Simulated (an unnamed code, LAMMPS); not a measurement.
# How settings change the result for glassy 77SiO2-12Na2O-12MgO (mol %) (75 atoms), part 3 of 3

One fixed geometry of glassy 77SiO2-12Na2O-12MgO (mol %) (75 atoms) is solved on a ladder of settings. A setting counts as converged where the r.m.s. difference of forces stays under 1 % of the r.m.s. force.

unnamed code; Kohn-Sham DFT, PBE, PAW (set soft_2), plane waves.

The cell: 20 Si, 6 Na, 3 Mg and 46 O. The quench rate of 200 K/ps is many orders above laboratory rates. The network of bonds at the start is that of the classical potential that made the cell. Only the Γ point is sampled in the main run, in a cell whose shortest periodic width is 10 Å.

So far. Step 8 (Another try, on a changed input): The fault in the input: a grid far too coarse (support_functions.accuracy = "medium" and support_functions.spacing = 0.45). The fix is to leave the spacing at the level's default. Step 9 (Other settings): Forces differ from the reference by 13 meV/Å r.m.s., 1.4 % of their size; the pressure by +0.091 GPa and the gap by +0.0079 eV. It took 64 s and 24 cycles; the reference's time can't be set against it, since the two runs asked for unlike analyses.

## 11. What the reference run shows

The comparisons rest on this run, so its electronic structure is set out here.

Length of the force by element:

```tsv
element	coordination	atoms	mean length of the force (eV/Å)	spread	least	most
Mg	all	3	0.562	0.302	0.274	0.980
Na	all	6	0.293	0.121	0.111	0.505
O	all	46	1.51	0.668	0.327	2.94
Si	all	20	1.45	0.678	0.156	2.57
```

Intrinsic-atomic-orbital charges by element:

```tsv
element	coordination	atoms	mean charge (e)	spread	least	most
Mg	all	3	1.63	0.0113	1.62	1.64
Na	all	6	0.816	0.0103	0.803	0.836
O	all	46	-0.962	0.093	-1.18	-0.867
Si	all	20	1.72	0.0379	1.64	1.78
```

Density of states as counts of states in windows of 1 eV (from the Fermi level), total and the larger projections:

```tsv
from (eV)	to (eV)	total	O p	Si p
-14	-12	0.0	0.0	0.0
-12	-11	2.0	1.3	0.1
-11	-10	7.4	5.0	0.4
-10	-9	10.7	7.4	0.9
-9	-8	15.1	10.9	2.0
-8	-7	20.0	15.4	3.8
-7	-6	13.4	10.5	2.5
-6	-5	28.8	23.7	2.6
-5	-4	46.1	40.3	2.7
-4	-3	51.9	48.1	1.6
-3	-2	41.7	39.6	0.8
-2	-1	31.1	29.6	0.6
-1	0	6.1	5.8	0.2
0	1	1.6	1.5	0.1
1	2	0.0	0.0	0.0
2	3	1.9	0.0	0.0
3	4	0.1	0.0	0.0
4	5	6.4	0.6	0.8
```

With fixed occupations the program's Fermi level is the highest filled level; weight inside the gap is the broadening of levels at its edges.

Between -26 and -14 eV lie 128 more states.

The stored curve holds about 404 of the 440 electrons; the rest, give or take the few that broadening carries across the Fermi level, lie in deeper levels below its range.

The levels nearest the highest filled one (over half full), pooled over k-points and spins:

```tsv
level less the highest filled one (eV)	occupation
-1.11	2
-1.10	2
-0.986	2
-0.798	2
-0.0694	2
0	2
2.87	0
4.39	0
4.63	0
4.83	0
5.04	0
5.17	0
```

Electrostatic potential energy in the ab plane at fractional z = 0.857, with atoms of Si and Na and Mg and O within 0.2 Å of it. With pseudopotentials it is smooth inside the atoms' cores, unlike the true potential.

Values in eV, 13 rows by 16 columns, each cell a mean:
```
  9   7   4   4   7 -23 -36   2   8   8   9   8   6   6   7   9
  7   2 -25 -27   1  -3  -8   6   4   4   7   4  -8 -25 -10   2
 -1   1 -30 -32  -1   8   9   5  -5  -2   5   4 -16 -44 -24 -17
  9   8   4   1   7   9   8   7   4   5   7   6  -8  -8   2   7
 10  10   6  -8   6   9   8   5   4   6   8   3 -22  -5   8   9
  9   9   8   7   9   9   2 -22 -28  -3   5  -6 -31 -20   2   8
  8   4  -7  -4   7   9   0 -35 -42 -18 -25 -20 -46 -35  -1   8
  7  -1 -41 -32   4   9   7   0  -3 -13 -34  -8  -6  -3   1   8
  8   4  -4  -1   7  10  10   9   8   7   5   6   7   8   8   9
  8   6   7   7   8   9   8   8   8   4 -14 -15   4   8   9   9
  3  -2   1 -15 -21  -3 -11  -1   6   2 -35 -37   1   8   9   8
 -6 -17  -8  -7 -12 -30 -49 -23   3   5   1   1   6   9   9   7
  5   0   2   7   6 -11 -28  -7   6   8   8   8   9   9   9   9
```
Columns run along a (10.0 Å; values clipped at the 3rd and 97th percentile), rows up along b (10.0 Å). Atoms in or near the plane, at fractional coordinates: Si at (0.79, 0.51), Si at (0.39, 0.09), Na at (0.68, 0.20), Na at (0.17, 0.42), Mg at (0.18, 0.83), O at (0.38, 0.94), O at (0.64, 0.44).

Valence density in the ab plane at fractional z = 0.857, with atoms of Si and Na and Mg and O within 0.2 Å of it. It is the smooth field of the valence electrons, not physical close to the nuclei.

Ten steps, logarithmic in the rise over the least value, from '_' (0 e/Å³) to '@' (17 e/Å³), each cell a mean:
```
____....______..--++##**==::__________........__________
______......__..--**####++::________..::----::........__
::....::++**==..::==**++--..________..::------::..::::::
==::..==%%@@##::..::::::....::::..____..::----::::--==++
==--..--##@@**::__________..--==--..____..::::..::==++**
--::....--==::..____________::::..______..::::::::--====
....__....::::::..____________..______..::====--::..::::
______..--====--..__________....______..==****==::..____
______..--++++--..______..........____..==++**==::______
______..::----::..____..::::::......__..::====--::______
________........____....::::....::::::::::::::::....____
________......____....::::....::--======--......::..____
______--****--..__..::--::::..--++####**==::..----::..__
____..**@@@@**::....::::::::..--++####**==::::--==--::..
____..++%%%%++..__..............--++++==::....::----::..
______..----..__________________..::::....____........__
____________________________________....________________
__________........________________::++**==..____________
..........::====--....____________==%%@@##::__________..
----::::::==****++--..........____==%%@@##::________..::
====--::::==****++--::..::::..____..==++--__________..--
--==--::::--====--::......::..______________________..::
::::::........::::::::::::....________________________..
__........____..::--====--..____________________________
```
Columns run along a (10.0 Å), rows up along b (10.0 Å). Atoms in or near the plane, at fractional coordinates: Si at (0.79, 0.51), Si at (0.39, 0.09), Na at (0.68, 0.20), Na at (0.17, 0.42), Mg at (0.18, 0.83), O at (0.38, 0.94), O at (0.64, 0.44).

Mean intrinsic-atomic-orbital charges: Mg +1.63, Na +0.82, O -0.96, Si +1.72 e.

## 12. Structure statistics

These statistics describe the geometry on which the runs were made.

Density 2.48 g/cm³, 13.45 Å³ an atom.

g(r), total and by pair (bins of 0.2 Å):

```tsv
r (Å)	total	O-O	O-Si	O-Na	O-Mg	Si-Si	Si-Na
1.50	1.39	0.00	4.25	0.00	0.00	0.00	0.00
1.70	3.00	0.00	9.19	0.00	0.00	0.00	0.00
1.90	0.15	0.00	0.00	0.00	3.02	0.00	0.00
2.10	0.22	0.00	0.00	0.00	4.43	0.00	0.00
2.30	0.28	0.00	0.00	2.21	1.18	0.00	0.00
2.50	1.24	2.86	0.00	1.64	0.00	0.00	0.00
2.70	1.48	3.70	0.00	0.78	0.00	0.00	0.00
2.90	0.43	0.36	0.05	1.06	0.00	2.06	0.00
3.10	0.94	0.55	0.18	1.55	0.30	4.36	2.48
3.30	0.99	1.00	0.80	0.80	0.77	0.77	3.03
3.50	0.97	0.77	0.96	1.41	2.14	0.00	1.40
3.70	1.08	0.64	1.62	1.06	0.86	0.14	2.48
3.90	1.17	0.76	1.70	1.27	1.32	0.52	2.00
4.10	1.05	0.64	1.78	0.70	0.52	0.72	1.39
4.30	1.00	0.69	1.52	0.70	1.10	0.87	1.07
4.50	0.85	0.94	0.63	1.00	1.73	0.88	0.33
4.70	1.17	1.30	0.78	1.90	1.72	1.09	0.76
4.90	1.03	1.32	0.73	1.20	0.61	1.18	0.69
```

Local excerpt of 8 atoms (numbers count through the whole input) about O54, which bears the longest force; x, y, z are measured from there.

```tsv
atom	x	y	z	distance (Å)	intrinsic-atomic-orbital charge (e)	Fx	Fy	Fz (eV/Å)
O54	0.00	0.00	0.00	0.00	-1.18	2.65	-0.09	1.28
Si14	-1.31	0.08	-0.85	1.57	1.64	-0.19	-0.63	1.95
Mg28	0.49	0.01	1.93	2.00	1.64	-0.28	-0.33	-0.03
Mg27	2.10	0.24	-0.33	2.14	1.62	0.51	0.48	-0.68
O57	-2.29	0.95	0.25	2.49	-0.91	-0.64	0.39	-0.78
O30	-1.91	-1.47	-0.98	2.60	-0.92	-0.75	0.03	-0.72
O62	-1.33	0.65	-2.30	2.74	-1.11	0.02	0.63	-2.48
O71	1.37	1.59	-1.86	2.80	-1.11	-0.24	-2.13	-0.98
```

## 13. Summary of results

| Property | Result |
| --- | --- |
| free energy per atom | -714.4745 eV/atom |
| pressure | 5.449 GPa |
| r.m.s. force component | 0.8918 eV/Å |
| gap (highest filled to lowest empty level) | 2.869 eV |
| wall time of the 7 DFT runs | 7 min |

What this shows: Tightening the reference moves its forces by 0.057 % with a cutoff of 500 eV and 0.57 % with the k-mesh 2×2×2, within the tolerance. Of the other numerical variants, support functions low (0.069 %) stays within 1 % of the reference. The change to functional PBE0 moves the forces by 177 meV/Å r.m.s. (20 %). Left aside here: hamiltonian.pseudopotentials.kind = "nc", scf.mixing.algorithm = "broyden" and scf.mixing.beta = 0.05 (13 meV/Å). At 75 atoms the run with support functions low takes roughly 8.4 times the time of plane waves (whose run also made extra analyses, so the like-for-like ratio is larger), in 12 SCF cycles against 9. Differences between support functions and plane waves include what basis error the plane-wave run still has. The gap changes by +2.37 eV with PBE0.

Filled and empty levels are parted by 2.87 eV (at Γ alone); a semilocal functional tends to put such gaps too low. In a disordered cell it changes from sample to sample, and tail or defect levels can set it.

Caveats: The geometry was minimised with a classical potential after classical dynamics and isn't relaxed at this level: its force components are 0.89 eV/Å r.m.s. The stress is far from hydrostatic: its diagonal is 7.4, 4.4, 4.6 GPa, compression counted positive. The pressure of 5.4 GPa belongs to a cell and atoms that aren't relaxed at this level.

Measured cost of this study's runs, whether or not they are used above (Na6Mg3Si20O46, 75 atoms), on shared hosts:

| program | run | level | k-mesh | cutoff | hardware | wall time |
| --- | --- | --- | --- | --- | --- | --- |
| unnamed code | SCF and DOS | PBE | 1×1×1 | 420 eV | 4 threads of Arm Neoverse V2 | 10 s |
| unnamed code | SCF and DOS | PBE | 1×1×1 | 500 eV | 4 threads of Arm Neoverse V2 | 12 s |
| unnamed code | SCF and DOS | PBE, low-accuracy support functions | 1×1×1 | 420 eV | 4 threads of Arm Neoverse V2 | 86 s |
| unnamed code | SCF and DOS | PBE0 | 1×1×1 | 420 eV | 4 threads of Arm Neoverse V2 | 2.2 min |
| unnamed code | SCF and DOS | PBE | 2×2×2 | 420 eV | 4 threads of Arm Neoverse V2 | 81 s |
| unnamed code | SCF (altered settings) | PBE, medium-accuracy support functions | 1×1×1 | 464 eV | 4 threads of Arm Neoverse V2 | 35 s |
| unnamed code | SCF and DOS | PBE | 1×1×1 | 1240 eV | 4 threads of Arm Neoverse V2 | 64 s |

[Logs are printed without paths, hosts, clocks, repeated set-up lines and the standing remarks that a program may print on its own settings, such as how far it seeks lower states.]

[Hosts, paths, dates, database ids (printed as entryN), source tags and the programs' standing remarks are cut or masked in the printed files.]
